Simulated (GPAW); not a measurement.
## 1T-MnS2 monolayer: simulated STM images

Aim: Tersoff-Hamann images of 1T-MnS2 monolayer at several biases.

Calculated with GPAW 26.7.0; GPAW, PAW setups; layer in a repeated cell with vacuum, relaxation of atoms and in-plane cell, in the first sound run; inputs show where later runs differ.

## (1) The starting structure

The cell holds 3 atoms: 2 S and 1 Mn. Its edges and angles: a = 3.326 Å, b = 3.326 Å, c = 20.608 Å, α = 90.0°, β = 90.0°, γ = 120.0°. Vacuum lies along c.

## (2) Relaxation

Forces are removed first; all later runs use this geometry.

The input, run.py:

```python
import json
import numpy as np
from ase import Atoms
from ase.filters import FrechetCellFilter
from ase.optimize import BFGS
from gpaw import GPAW, PW

slab = Atoms(
    ['S', 'Mn', 'S'],
    positions=[
        [1.66293, 0.96009, 9.00000],
        [0.00000, 0.00000, 10.30382],
        [-0.00000, 1.92018, 11.60764]],
    cell=[[3.32585, 0.0, 0.0], [-1.66293, 2.88027, 0.0], [0.0, 0.0, 20.6076]],
    pbc=[True, True, True],
    magmoms=[0.0, 4.0, 0.0])

slab.calc = GPAW(mode=PW(600), xc='PBE', kpts={'size': (12, 12, 1), 'gamma': True},
                 occupations={'name': 'fermi-dirac', 'width': 0.05}, nbands='160%',
                 convergence={'density': 1e-05}, maxiter=200,
                 symmetry={'tolerance': 1e-3}, txt='slab.txt')
result = {}
# The in-plane cell is free; stress needs a cell that repeats along all three vectors
path = []
opt = BFGS(FrechetCellFilter(slab, mask=[1, 1, 0, 0, 0, 1]), maxstep=0.2)
opt.attach(lambda: path.append((slab.get_potential_energy(), slab.positions.tolist(), slab.get_forces().tolist())))
result['relaxed'] = bool(opt.run(fmax=0.02, steps=45))
result['path'] = path
result['cell'] = slab.cell.tolist()
print('in-plane lattice', slab.cell.cellpar().round(4)[[0, 1, 5]])
energy = slab.get_potential_energy()
fermi = slab.calc.get_fermi_level()
v = slab.calc.get_electrostatic_potential().mean((0, 1)) - fermi
n = slab.calc.get_pseudo_density().mean((0, 1))
L = slab.cell[2, 2]
z = np.arange(len(v)) * L / len(v)
low, high = slab.positions[:, 2].min(), slab.positions[:, 2].max()
below, above = np.interp([low - 6.8, high + 6.8], z, v)
slopes = [np.interp(x, z, np.gradient(v, z)) for x in (low - 6.8, high + 6.8)]
eps = np.array([[slab.calc.get_eigenvalues(k, s) for k in range(len(slab.calc.get_ibz_k_points()))]
                for s in range(slab.calc.get_number_of_spins())]) - fermi
top, bottom = eps[eps < 0].max(), eps[eps > 0].min()
dipole = slab.get_dipole_moment()[2]
print(f'energy {energy:.4f} eV, Fermi level {fermi:.4f} eV, dipole {dipole:.5f} e A')
print(f'potential 6.8 A off the faces, from the Fermi level: lower {below:.4f} eV, upper {above:.4f} eV')
print(f'slope of the potential there: lower {slopes[0]:.5f}, upper {slopes[1]:.5f} eV/A')
print(f'nearest levels on the mesh: {top:.4f} and {bottom:.4f} eV')
print('magnetic moment', round(slab.get_magnetic_moment(), 3))
result.update(energy=energy, fermi=fermi, dipole=dipole, below=below, above=above, slopes=slopes, edges=[top, bottom],
              z=z.tolist(), v=v.tolist(), n=n.tolist(), positions=slab.positions.tolist(),
              forces=slab.get_forces(apply_constraint=False).tolist(), moments=slab.get_magnetic_moments().tolist())
json.dump(result, open('result.json', 'w'))
```

The run is started by

```sh
$ OMP_NUM_THREADS=1 OPENBLAS_NUM_THREADS=1 python run.py
```

Log:

```text
Step          Energy          fmax
BFGS:    0      -19.567625        0.341690
BFGS:    1      -19.572426        0.257676
BFGS:    2      -19.579305        0.017776
in-plane lattice [  3.3438   3.3438 120.0001]
energy -19.5764 eV, Fermi level -2.6271 eV, dipole 0.00033 e A
potential 6.8 A off the faces, from the Fermi level: lower 5.7332 eV, upper 5.7318 eV
slope of the potential there: lower 0.00033, upper 0.00030 eV/A
nearest levels on the mesh: -0.0009 and 0.0025 eV
magnetic moment 2.957
```

It took 4.7 min on 1 thread of Arm Neoverse V2, shared host; peak memory 0.49 GiB.

This step gave:

| Item | Value |
| --- | --- |
| dipole along the normal | 3.31e-4 e·Å |
| levels nearest the Fermi level on the mesh | -8.59e-4, 0.002546 eV from the Fermi level |
| site moments | -0.02033, 2.851, -0.02033 μB |
| sum of the site moments | 2.811 μB |

Table of electrostatic potential energy of an electron (without an applied field's), less the Fermi level, planar mean by z:

z (Å), electrostatic potential energy of an electron (without an applied field's), less the Fermi level, planar mean (eV) and a bar from the least value:
```
      0.0        5.7 ##############################
      0.5        5.7 ##############################
      1.0        5.7 ##############################
      1.5        5.7 ##############################
      2.0        5.7 ##############################
      2.5        5.7 ##############################
      3.0        5.7 ##############################
      3.5        5.7 ##############################
      4.0        5.7 ##############################
      4.5        5.7 ##############################
      5.0        5.7 ##############################
      5.5        5.7 ##############################
      6.0        5.7 ##############################
      6.5        5.7 ##############################
      7.0        5.6 ##############################
      7.5        5.3 #############################
      8.0        3.6 ###########################
      8.5       -3.9 #################
      9.0      -16.7 
      9.5       -7.0 #############
     10.0       -9.1 ##########
     10.5      -10.4 ########
     11.0       -6.1 ##############
     11.5      -15.6 #
     12.0       -7.1 #############
     12.5        2.7 ##########################
     13.0        5.1 #############################
     13.5        5.6 ##############################
     14.0        5.7 ##############################
     14.5        5.7 ##############################
     15.0        5.7 ##############################
     15.5        5.7 ##############################
     16.0        5.7 ##############################
     16.5        5.7 ##############################
     17.0        5.7 ##############################
     17.5        5.7 ##############################
     18.0        5.7 ##############################
     18.5        5.7 ##############################
     19.0        5.7 ##############################
     19.5        5.7 ##############################
     20.0        5.7 ##############################
     20.5        5.7 ##############################
```

The pseudo valence density, planar mean by z:

```
z (Å)  pseudo valence density, planar mean (e/Å³)
  5.5                                      5.2e-5
  6.0                                      2.3e-4
  6.5                                     0.00108
  7.0                                     0.00514
  7.5                                      0.0253
  8.0                                       0.116
  8.5                                       0.333
  9.0                                       0.380
  9.5                                       0.488
 10.0                                        1.19
 10.5                                        1.54
 11.0                                       0.504
 11.5                                       0.409
 12.0                                       0.369
 12.5                                       0.155
 13.0                                      0.0356
 13.5                                     0.00731
 14.0                                     0.00153
 14.5                                      3.3e-4
 15.0                                      7.4e-5
```

Site moment by atom:

```
atom  site moment (μB)
  S1             -0.02
 Mn2              2.85
  S3             -0.02
```

The relaxation lowered the energy of the cell by 0.0120 eV (energies extrapolated to zero smearing; the optimiser's log prints free energies). The largest force left on a free atom is 0.0014 eV/Å.

## (3) Plane waves, PBE

With the geometry fixed, the planar mean of the potential gives the vacuum level on each side.

This step: GPAW, PAW setups; slab in vacuum (GPAW 26.7.0).

The input, run.py:

```python
import json
import numpy as np
from ase import Atoms
from ase.dft.stm import STM
from gpaw import GPAW, PW

slab = Atoms(
    ['S', 'Mn', 'S'],
    positions=[
        [1.67188, 0.96526, 9.00000],
        [0.00000, -0.00000, 10.32404],
        [0.00000, 1.93052, 11.64808]],
    cell=[[3.34375, 0.0, 0.0], [-1.67188, 2.89577, 0.0], [0.0, 0.0, 20.6481]],
    pbc=[True, True, False],
    magmoms=[0.0, 4.0, 0.0])

slab.calc = GPAW(mode=PW(400), xc='PBE', kpts={'size': (12, 12, 1), 'gamma': True},
                 occupations={'name': 'fermi-dirac', 'width': 0.05}, nbands='160%',
                 convergence={'density': 1e-05}, maxiter=200,
                 poissonsolver={'dipolelayer': 'xy'},
                 symmetry={'tolerance': 1e-3}, txt='slab.txt')
result = {}
energy = slab.get_potential_energy()
fermi = slab.calc.get_fermi_level()
v = slab.calc.get_electrostatic_potential().mean((0, 1)) - fermi
n = slab.calc.get_pseudo_density().mean((0, 1))
L = slab.cell[2, 2]
z = np.arange(len(v)) * L / len(v)
low, high = slab.positions[:, 2].min(), slab.positions[:, 2].max()
below, above = np.interp([low - 6.8, high + 6.8], z, v)
slopes = [np.interp(x, z, np.gradient(v, z)) for x in (low - 6.8, high + 6.8)]
eps = np.array([[slab.calc.get_eigenvalues(k, s) for k in range(len(slab.calc.get_ibz_k_points()))]
                for s in range(slab.calc.get_number_of_spins())]) - fermi
top, bottom = eps[eps < 0].max(), eps[eps > 0].min()
dipole = slab.get_dipole_moment()[2]
print(f'energy {energy:.4f} eV, Fermi level {fermi:.4f} eV, dipole {dipole:.5f} e A')
print(f'potential 6.8 A off the faces, from the Fermi level: lower {below:.4f} eV, upper {above:.4f} eV')
print(f'slope of the potential there: lower {slopes[0]:.5f}, upper {slopes[1]:.5f} eV/A')
print(f'nearest levels on the mesh: {top:.4f} and {bottom:.4f} eV')
print('magnetic moment', round(slab.get_magnetic_moment(), 3))
result.update(energy=energy, fermi=fermi, dipole=dipole, below=below, above=above, slopes=slopes, edges=[top, bottom],
              z=z.tolist(), v=v.tolist(), n=n.tolist(), positions=slab.positions.tolist(),
              forces=slab.get_forces(apply_constraint=False).tolist(), moments=slab.get_magnetic_moments().tolist())

# Images need the states of the whole zone, up to time reversal
slab.calc = slab.calc.fixed_density(symmetry={'point_group': False}, txt='states.txt', nbands='250%',
                                    convergence={'bands': 'CBM+1.3'})
stm = STM(slab)
result['stm'] = []
for bias in [-1.0, 1.0]:
    height = high + 3.0
    current = stm.get_averaged_current(bias, height)
    x, y, h = stm.scan(bias, current)
    i, f = divmod(height / L * stm.ldos.shape[2], 1)
    I = abs((1 - f) * stm.ldos[:, :, int(i)] + f * stm.ldos[:, :, int(i) + 1])
    print(f'bias {bias} V: mean current at 3.0 A {current:.4e}, corrugation {np.ptp(h):.4f} A')
    result['stm'].append(dict(bias=bias, current=current, h=(h - high).tolist(), I=I.tolist()))
json.dump(result, open('result.json', 'w'))
```

Log:

```text
energy -19.5421 eV, Fermi level -2.6346 eV, dipole -0.00018 e A
potential 6.8 A off the faces, from the Fermi level: lower 5.7328 eV, upper 5.7360 eV
slope of the potential there: lower 0.00001, upper -0.00001 eV/A
nearest levels on the mesh: -0.0013 and 0.0023 eV
magnetic moment 2.957
bias -1.0 V: mean current at 3.0 A 6.9301e-05, corrugation 0.2602 A
bias 1.0 V: mean current at 3.0 A 2.8393e-05, corrugation 0.4327 A
```

The job ended after 4.1 min (1 thread; peak memory 0.67 GiB).

Numbers from this step:

```yaml
dipole_along_the_normal: -1.82e-4 e·Å
levels_nearest_the_fermi_level_on_the_mesh: -0.001293, 0.002318 eV from the Fermi level
upper_work_function: 5.736 eV
lower_work_function: 5.733 eV
site_moments: -0.02040, 2.851, -0.02040 μB
corrugation_minus_1: 0.2602 Å
corrugation_1: 0.4327 Å
sum_of_the_site_moments: 2.810 μB
```

Table of electrostatic potential energy of an electron (without an applied field's), less the Fermi level, planar mean by z:

```
z (Å)  electrostatic potential energy of an electron (without an applied field's), less the Fermi level, planar mean (eV)
    0                                                                                                                5.73
    1                                                                                                                5.73
    2                                                                                                                5.73
    3                                                                                                                5.73
    4                                                                                                                5.73
    5                                                                                                                5.73
    6                                                                                                                5.73
    7                                                                                                                5.64
    8                                                                                                                3.68
    9                                                                                                               -16.6
   10                                                                                                               -8.79
   11                                                                                                               -6.09
   12                                                                                                               -7.75
   13                                                                                                                5.06
   14                                                                                                                5.70
   15                                                                                                                5.73
   16                                                                                                                5.74
   17                                                                                                                5.74
   18                                                                                                                5.74
   19                                                                                                                5.74
   20                                                                                                                5.74
```

Pseudo valence density, planar mean against z:

z (Å), pseudo valence density, planar mean (e/Å³) and a bar from the least value:
```
     0.00       0.00 
     0.65       0.00 
     1.08       0.00 
     1.72       0.00 
     2.15       0.00 
     2.80       0.00 
     3.23       0.00 
     3.87       0.00 
     4.52       0.00 
     4.95       0.00 
     5.59       0.00 
     6.02       0.00 
     6.67       0.00 
     7.10       0.01 
     7.74       0.05 #
     8.39       0.28 ######
     8.82       0.37 ########
     9.46       0.48 ##########
     9.89       0.83 #################
    10.54       1.49 ##############################
    10.97       0.53 ###########
    11.61       0.37 ########
    12.04       0.37 #######
    12.69       0.10 ##
    13.34       0.01 
    13.77       0.00 
    14.41       0.00 
    14.84       0.00 
    15.49       0.00 
    15.92       0.00 
    16.56       0.00 
    17.21       0.00 
    17.64       0.00 
    18.28       0.00 
    18.71       0.00 
    19.36       0.00 
    19.79       0.00 
    20.43       0.00
```

Tip height over the top atom over a1 and a2. Sample bias -1 V, constant current at the mean current 3.0 Å over the top atom.

Ten even steps from '_' (2.88 Å) to '@' (3.14 Å):
```
__..::--==****####****==--::..__
..::--++**##%%%%%%##**++--::..__
::--++**##%%@@@@%%##**++--::....
--==**##%%@@@@@@%%##**==--::..::
==**##%%@@@@@@@@%%##**==::::::::
++**%%@@@@@@@@@@%%**++--::::::--
++##%%@@@@@@@@%%##++==::::::::==
**##%%%%%%%%%%##**==--::..::--==
++**########**++==--::....::--==
++**********++==--::......::--==
====++++====--::::........::::--
----------::::::..........::::::
::::::::::::::::::::::::::::::::
..........::::::------::::::....
______..::::--========--::::..__
____..::--==++++**++++==--::..__
```
Columns: a1 from 0 to 0.938; rows upwards: a2 from 0 to 0.938.

Local density of states summed over the bias window over a1 and a2. Sample bias -1 V, constant height 3.0 Å over the top atom.

Ten even steps from '_' (0.52 × 1e-4 arbitrary) to '@' (1.01 × 1e-4 arbitrary):
```
____..::--==++****++==--::..____
__..::==++**######**++==::..____
..::==++**##%%%%##**++==::..____
::--++**%%@@@@@@%%**++--::......
--==**##@@@@@@@@##**==--::....::
==++##%%@@@@@@%%##++==::......::
==**##%%@@@@%%##**==--::....::--
==**####%%####**==--::......::--
==++********++==--::........::--
====++++++====--::..______..::--
----====----::::....____....::::
::::::::::::........__........::
................................
________......::::::::::......__
________..::::--------::::..____
______..::--==========--::..____
```
Columns: a1 from 0 to 0.938; rows upwards: a2 from 0 to 0.938.

Tip height over the top atom over a1 and a2. Sample bias 1 V, constant current at the mean current 3.0 Å over the top atom.

Ten even steps from '_' (2.71 Å) to '@' (3.14 Å):
```
__..--++**##%%%%%%%%##**++--..__
..--==**##%%@@@@@@%%##**==--....
--++**##%%@@@@@@@@%%##**++--::::
++**##%%@@@@@@@@@@%%##**++======
**##%%@@@@@@@@@@@@%%##**++++++++
##%%%%@@@@@@@@@@%%%%##**++++++**
##%%@@@@@@@@@@@@%%####********##
%%%%%%@@@@@@%%%%%%####******####
##%%%%%%%%%%%%######********####
##################**********####
********************************
++++==++++++++**************++++
--------==++++************++++==
......::==++++**######**++++==::
____..::==++**########**++==::..
____..--++**####%%####**++--..__
```
Columns: a1 from 0 to 0.938; rows upwards: a2 from 0 to 0.938.

Local density of states summed over the bias window over a1 and a2. Sample bias 1 V, constant height 3.0 Å over the top atom.

Ten even steps from '_' (1.52 × 1e-5 arbitrary) to '@' (4.14 × 1e-5 arbitrary):
```
____..--==++**####**++==--..____
__..--==++##%%%%%%##++==--..____
::--==++##%%@@@@%%##++==--::....
--==++##%%@@@@@@%%##++==--::::::
==++##%%@@@@@@@@%%##++==--------
++**%%@@@@@@@@@@%%**++====--====
**##%%@@@@@@@@%%##**++========++
**##%%%%%%%%%%##****++======++**
****########******++++++++++++**
++++++++++++++++++++++++++++++++
==================++++++++======
------------======++++++======--
::....::::----====++++====----::
______..::--====++++++====--::..
______..::--==++****++==--::..__
______::--==++******++==--::____
```
Columns: a1 from 0 to 0.938; rows upwards: a2 from 0 to 0.938.

The potential is flat to 9.4e-6 eV/Å where it is read, so the vacuum is wide enough.

## (4) Outcome

```yaml
work_function_both_faces: 5.74 eV
dipole_along_the_normal: -1.8e-4 e Å
corrugation_at_minus_1_v: 0.260 Å
corrugation_at_1_v: 0.433 Å
```

The corrugation at constant current is largest at 1 V, where the tip height varies by 0.43 Å over the cell. Negative sample bias images filled states, positive bias empty ones. The images are of Tersoff-Hamann type: an s-wave tip, no tip-sample forces, heights closer than in a microscope. One magnetic start was tried; another order may lie lower. The layer's cell and atoms come from the relaxation; spin-orbit coupling and temperature are left out.

[Logs are printed without paths, hosts, clocks, repeated set-up lines and the standing remarks that a program may print on its own settings, such as how far it seeks lower states.]

[Hosts, paths, dates, database ids (printed as entryN), source tags and the programs' standing remarks are cut or masked in the printed files.]
